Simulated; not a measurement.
**Ge(100) slab, H on both faces (90 atoms): from LDA to hybrid functionals**

Wanted: a ladder of functionals for Ge(100) slab, H on both faces (90 atoms) at one geometry.

Calculated with an electronic-structure code; Kohn-Sham DFT, PBE, PAW (set soft_2), plane waves.

This is a report of a sequence of runs, with most program output left out.

### 1. Starting point

The cell holds 90 atoms: 54 Ge and 36 H. Cell: a = 12.002 Å, b = 12.002 Å, c = 20.839 Å, α = 90.0°, β = 90.0°, γ = 90.0°. It derives from Ge (diamond-structure). Diamond-structure Ge (a = 5.658 Å), (100) slab of 6 atomic planes, 3 x 3 surface cells, H on the broken bonds of both faces, 12 Å of vacuum; displaced by a Gaussian of 0.02 Å. Regions: slab, 54 atoms (54 Ge); hydrogen, 36 atoms (36 H). Vacuum lies along c.

Limits known from the start: The Brillouin zone is sampled at Γ only, in a cell whose shortest periodic width is 12 Å.

### 2. Plane-wave single point

The first run fixes the reference, at a cutoff of 420 eV.

Contents of input.yaml:

```yaml
crystal:
  lattice:
    - [12.00243, 0.0, 0.0]
    - [0.0, 12.00243, 0.0]
    - [0.0, 0.0, 20.83919]
  atoms:
    - { symbol: Ge, position: [0.16692, 0.16853, 0.32897] }
    - { symbol: Ge, position: [0.0018, 0.16986, 0.39782] }
    - { symbol: Ge, position: [0.00106, 0.33303, 0.46526] }
    - { symbol: Ge, position: [0.17074, 0.0, 0.53378] }
    - { symbol: Ge, position: [0.16501, 0.16653, 0.60166] }
    - { symbol: Ge, position: [0.00286, 0.16898, 0.67085] }
    - { symbol: Ge, position: [0.1714, 0.4996, 0.33075] }
    - { symbol: Ge, position: [0.99919, 0.49816, 0.39819] }
[... 78 atom lines left out ...]
    - { symbol: H, position: [0.836, 0.9414, 0.28698] }
    - { symbol: H, position: [0.83549, 0.73057, 0.28813] }
    - { symbol: H, position: [0.66789, 0.93782, 0.71163] }
    - { symbol: H, position: [0.66852, 0.7301, 0.71235] }
kpoints:
  mp_grid: { grid: [1, 1, 1] }
hamiltonian:
  xc: pbe
scf:
  occupations: { method: fixed }
output:
  forces: true
  populations: true
  dos:
    method: { smearing: { sigma: 0.08 } }
    de: 0.1
    projected:
      site_lists:
        Ge: [Ge]
        H: [H]
        slab: [0, 1, 2, 3, 4, 5, 6, 7, 8, 9, 10, 11, 12, 13, 14, 15, 16, 17, 18, 19, 20, 21, 22, 23, 24, 25, 26, 27, 28, 29, 30, 31, 32, 33, 34, 35, 36, 37, 38, 39, 40, 41, 42, 43, 44, 45, 46, 47, 48, 49, 50, 51, 52, 53]
        hydrogen: [54, 55, 56, 57, 58, 59, 60, 61, 62, 63, 64, 65, 66, 67, 68, 69, 70, 71, 72, 73, 74, 75, 76, 77, 78, 79, 80, 81, 82, 83, 84, 85, 86, 87, 88, 89]
  eigenvalues: true
  write_density: true
  write_potential: true
  volumetric_format: npy
```

Command:

```
dft run input.yaml --threads 4 --pin off --max-ram 15872MiB --backend cpu --events-out ev --progress --plain --runs-dir out
```

Elapsed: 81 s, on 4 threads of Arm Neoverse V1, shared host; peak memory 3.8 GiB; 4.4 min of CPU time.

The program notes that the exchange-correlation potential is rough where the density is thin.

Numbers from this run:

| Item | Value |
| --- | --- |
| free energy | -232481.3003 eV |
| free energy per atom | -2583.1256 eV/atom |
| SCF cycles | 10 |
| r.m.s. force component | 0.4008 eV/Å |
| longest force | 2.261 eV/Å |
| Fermi energy | 0.8459 eV |
| gap (highest filled to lowest empty level) | 1.222 eV |
| potential in mid-vacuum, over the Fermi level | 4.455 eV |
| potential 4.5 Å over the upper face | 4.463 eV |
| potential 4.5 Å under the lower face | 4.449 eV |
| spilling of the projection | 0.00258 |

The r.m.s. force component of 0.40 eV/Å sets the scale for the differences below.

### 3. Functional HSE06

HSE06 mixes in a quarter of exact exchange at short range, which counters self-interaction, at a higher cost.

This step: Kohn-Sham DFT, HSE06, PAW (set soft_2), plane waves.

Edit input.yaml of step 2 so:

```diff
@@ -10,3 +10,3 @@
 hamiltonian:
-  xc: pbe
+  xc: hse06
 scf:
@@ -26,4 +26 @@
   eigenvalues: true
-  write_density: true
-  write_potential: true
-  volumetric_format: npy
```

The job ended after 19 min (4 threads; peak memory 9.7 GiB; 72 min of CPU time).

Forces differ from the reference by 96 meV/Å r.m.s., 24 % of their size; the gap by +0.82 eV. It took 19 min and 21 cycles; the reference's time can't be set against it, since the two runs asked for unlike analyses.

Numbers from this run:

- free energy: -232530.5796 eV
- free energy per atom: -2583.6731 eV/atom
- SCF cycles: 21
- r.m.s. force component: 0.4148 eV/Å
- longest force: 2.294 eV/Å
- Fermi energy: 0.427 eV
- gap (highest filled to lowest empty level): 2.041 eV
- spilling of the projection: 0.002738

Length of the force by element:

```
element  coordination  atoms  mean length of the force (eV/Å)  spread  least  most
     Ge           all     54                            0.653   0.404  0.172  2.29
      H           all     36                            0.545   0.330  0.190  1.40
```

Löwdin charges by element (they lack the spilled electrons, 0.024 e an atom on average):

| element | coordination | atoms | mean charge (e) | spread | least | most |
| --- | --- | --- | --- | --- | --- | --- |
| Ge | all | 54 | 0.0725 | 0.0926 | -0.0131 | 0.215 |
| H | all | 36 | -0.0485 | 0.0027 | -0.0542 | -0.0416 |

By region:

```csv
region,atoms,mean length of the force (eV/Å)
slab,54,0.653
hydrogen,36,0.545
```

Density of states as counts of states in windows of 1 eV (from the Fermi level), total and the larger projections:

| from (eV) | to (eV) | total | slab | Ge p | Ge s | H s | hydrogen |
| --- | --- | --- | --- | --- | --- | --- | --- |
| -14 | -13 | 1.9 | 1.8 | 0.1 | 1.7 | 0.1 | 0.1 |
| -13 | -12 | 10.1 | 9.3 | 1.9 | 7.4 | 0.7 | 0.7 |
| -12 | -11 | 16.9 | 15.1 | 3.6 | 11.5 | 1.7 | 1.7 |
| -11 | -10 | 19.0 | 15.5 | 3.6 | 11.9 | 3.3 | 3.3 |
| -10 | -9 | 14.0 | 11.3 | 3.2 | 8.2 | 2.5 | 2.5 |
| -9 | -8 | 10.2 | 8.5 | 3.1 | 5.5 | 1.6 | 1.6 |
| -8 | -7 | 16.0 | 13.9 | 6.5 | 7.4 | 2.0 | 2.0 |
| -7 | -6 | 15.9 | 13.3 | 7.2 | 6.0 | 2.5 | 2.5 |
| -6 | -5 | 22.0 | 12.3 | 9.2 | 3.0 | 9.4 | 9.4 |
| -5 | -4 | 11.8 | 9.2 | 6.9 | 2.3 | 2.4 | 2.4 |
| -4 | -3 | 23.5 | 21.7 | 21.1 | 0.6 | 1.6 | 1.6 |
| -3 | -2 | 39.0 | 32.0 | 31.5 | 0.5 | 6.8 | 6.8 |
| -2 | -1 | 36.0 | 33.2 | 32.4 | 0.7 | 2.6 | 2.6 |
| -1 | 0 | 15.0 | 14.5 | 14.4 | 0.0 | 0.4 | 0.4 |
| 0 | 1 | 0.6 | 0.6 | 0.6 | 0.0 | 0.0 | 0.0 |
| 1 | 2 | 0.8 | 0.8 | 0.4 | 0.4 | 0.0 | 0.0 |
| 2 | 3 | 29.5 | 26.5 | 15.3 | 11.1 | 1.4 | 1.4 |
| 3 | 4 | 31.8 | 25.1 | 18.4 | 6.6 | 2.2 | 2.2 |
| 4 | 5 | 38.2 | 24.2 | 20.6 | 3.5 | 2.7 | 2.7 |

The curve was stored every 0.10 eV, coarse against its broadening of 0.08 eV, so these counts are rough.

With fixed occupations the program's Fermi level is the highest filled level; weight inside the gap is the broadening of levels at its edges.

The stored curve holds about 252 of the 792 electrons; the rest, give or take the few that broadening carries across the Fermi level, lie in deeper levels below its range.

The levels nearest the highest filled one (over half full), pooled over k-points and spins:

```csv
level less the highest filled one (eV),occupation
-0.505,2
-0.442,2
-0.322,2
-0.259,2
-0.131,2
0,2
2.04,0
2.21,0
2.33,0
2.35,0
2.42,0
2.44,0
```

### 4. Functional r2SCAN (500 eV)

The meta-GGA r2SCAN uses the kinetic energy density as well as the density and its gradient. Besides, the cutoff goes from 420 to 500 eV.

This step: Kohn-Sham DFT, r2SCAN, PAW (set soft_2), plane waves.

Edit input.yaml of step 3 so:

```diff
@@ -10,3 +10,3 @@
 hamiltonian:
-  xc: hse06
+  xc: r2scan
 scf:
```

It took 2.3 min on 4 threads; peak memory 8.1 GiB; 9.1 min of CPU time.

Forces differ from the reference by 103 meV/Å r.m.s., 26 % of their size; the gap by +0.37 eV. It took 2.3 min and 10 cycles; the reference's time can't be set against it, since the two runs asked for unlike analyses.

### 5. Functional LDA

LDA has no gradient correction and tends to overbind.

This step: Kohn-Sham DFT, LDA, PAW (set soft_2), plane waves.

Edit input.yaml of step 4 so:

```diff
@@ -10,3 +10,3 @@
 hamiltonian:
-  xc: r2scan
+  xc: lda
 scf:
```

Wall time 66 s (4 threads); peak memory 3.5 GiB; 4.3 min of CPU time.

Forces differ from the reference by 86 meV/Å r.m.s., 22 % of their size; the gap by -0.16 eV.

### 6. Functional PBEsol

PBEsol restores the gradient expansion of exchange for slowly varying densities and usually gives shorter bonds in solids than PBE.

This step: Kohn-Sham DFT, PBEsol, PAW (set soft_2), plane waves.

Edit input.yaml of step 5 so:

```diff
@@ -10,3 +10,3 @@
 hamiltonian:
-  xc: lda
+  xc: pbesol
 scf:
```

Run time: 64 s. Hardware: 4 threads; peak memory 3.8 GiB.

Forces differ from the reference by 58 meV/Å r.m.s., 14 % of their size; the gap by -0.043 eV.

### 7. What each setting buys

Differences are against the plane-wave reference (Kohn-Sham DFT, PBE, PAW (set soft_2), plane waves), whose r.m.s. force component is 0.401 eV/Å. Times are for 4 threads of Arm Neoverse V1, shared host. The reference's time includes grids, which some other runs skip.

```
                       run  Δ force, r.m.s. (meV/Å)  share of r.m.s. force (%)  Δ gap (eV)  cycles     time  host memory (GiB)
                 reference                        -                          -           -      10     81 s                3.8
          functional HSE06                     96.2                       24.0       0.818      21   19 min                9.7
functional r2SCAN (500 eV)                      103                       25.7       0.372      10  2.3 min                8.1
            functional LDA                     86.4                       21.6      -0.163      11     66 s                3.5
         functional PBEsol                     57.5                       14.4     -0.0431      10     64 s                3.8
```

### 8. What the reference run shows

The comparisons rest on this run, so its electronic structure is set out here.

Length of the force by element:

```
element  coordination  atoms  mean length of the force (eV/Å)  spread  least  most
     Ge           all     54                            0.635   0.400  0.170  2.26
      H           all     36                            0.507   0.318  0.153  1.60
```

Löwdin charges by element (they lack the spilled electrons, 0.023 e an atom on average):

| element | coordination | atoms | mean charge (e) | spread | least | most |
| --- | --- | --- | --- | --- | --- | --- |
| Ge | all | 54 | 0.0639 | 0.0793 | -0.0101 | 0.186 |
| H | all | 36 | -0.0391 | 0.0026 | -0.0448 | -0.0325 |

By region:

```
  region  atoms  mean length of the force (eV/Å)
    slab     54                            0.635
hydrogen     36                            0.507
```

Density of states as counts of states in windows of 1 eV (from the Fermi level), total and the larger projections:

```csv
from (eV),to (eV),total,slab,Ge p,Ge s,H s,hydrogen
-14,-13,0.0,0.0,0.0,0.0,0.0,0.0
-13,-12,0.1,0.1,0.0,0.1,0.0,0.0
-12,-11,10.5,9.7,1.6,8.1,0.7,0.7
-11,-10,18.2,16.4,3.8,12.6,1.7,1.7
-10,-9,25.3,20.9,4.8,16.0,4.3,4.3
-9,-8,13.8,11.6,3.4,8.1,2.1,2.1
-8,-7,12.6,10.8,4.3,6.5,1.6,1.6
-7,-6,18.3,15.8,7.5,8.3,2.2,2.2
-6,-5,14.6,9.8,6.9,2.9,4.6,4.6
-5,-4,16.6,9.1,6.6,2.6,7.3,7.3
-4,-3,30.0,27.2,25.3,1.8,2.4,2.4
-3,-2,31.2,25.2,24.8,0.3,5.9,5.9
-2,-1,44.7,40.5,39.5,1.0,3.9,3.9
-1,0,14.7,14.2,14.2,0.0,0.5,0.5
0,1,1.4,1.4,1.4,0.0,0.0,0.0
1,2,22.0,20.0,10.3,9.7,1.1,1.1
2,3,36.0,30.1,22.5,7.5,2.5,2.5
3,4,27.0,18.4,15.2,3.2,2.5,2.5
4,5,48.9,30.9,26.3,4.6,4.8,4.8
```

The curve was stored every 0.10 eV, coarse against its broadening of 0.08 eV, so these counts are rough.

With fixed occupations the program's Fermi level is the highest filled level; weight inside the gap is the broadening of levels at its edges.

Between -25 and -14 eV lie 540 more states.

The levels nearest the highest filled one (over half full), pooled over k-points and spins:

```
level less the highest filled one (eV)  occupation
                                -0.445           2
                                -0.386           2
                                -0.286           2
                                -0.228           2
                               -0.0856           2
                                     0           2
                                  1.22           0
                                  1.53           0
                                  1.54           0
                                  1.56           0
                                  1.65           0
                                  1.66           0
```

Planar average of the electrostatic potential energy along the normal, with the Fermi level as zero, after a running mean with a triangular window 4 Å wide at its base:

```
height (Å)  potential energy (eV)
       0.0                   4.45
       0.6                   4.45
       1.2                   4.45
       1.7                   4.45
       2.3                   4.44
       2.9                   4.43
       3.6                   4.37
       4.2                   4.05
       4.8                   3.26
       5.4                   1.93
       5.9                   0.22
       6.5                  -1.41
       7.1                  -2.58
       7.7                  -3.20
       8.2                  -3.45
       8.8                  -3.46
       9.4                  -3.50
      10.0                  -3.52
      10.7                  -3.51
      11.3                  -3.53
      11.9                  -3.48
      12.4                  -3.48
      13.0                  -3.28
      13.6                  -2.76
      14.2                  -1.73
      14.8                  -0.18
      15.3                   1.55
      15.9                   3.00
      16.5                   3.93
      17.1                   4.36
      17.8                   4.46
      18.4                   4.46
      19.0                   4.46
      19.5                   4.46
      20.1                   4.46
      20.7                   4.46
```

[end of part 1 of 2]

[Logs are printed without paths, hosts, clocks, repeated set-up lines and the standing remarks that a program may print on its own settings, such as how far it seeks lower states.]

[Hosts, paths, dates, database ids (printed as entryN), source tags and the programs' standing remarks are cut or masked in the printed files.]
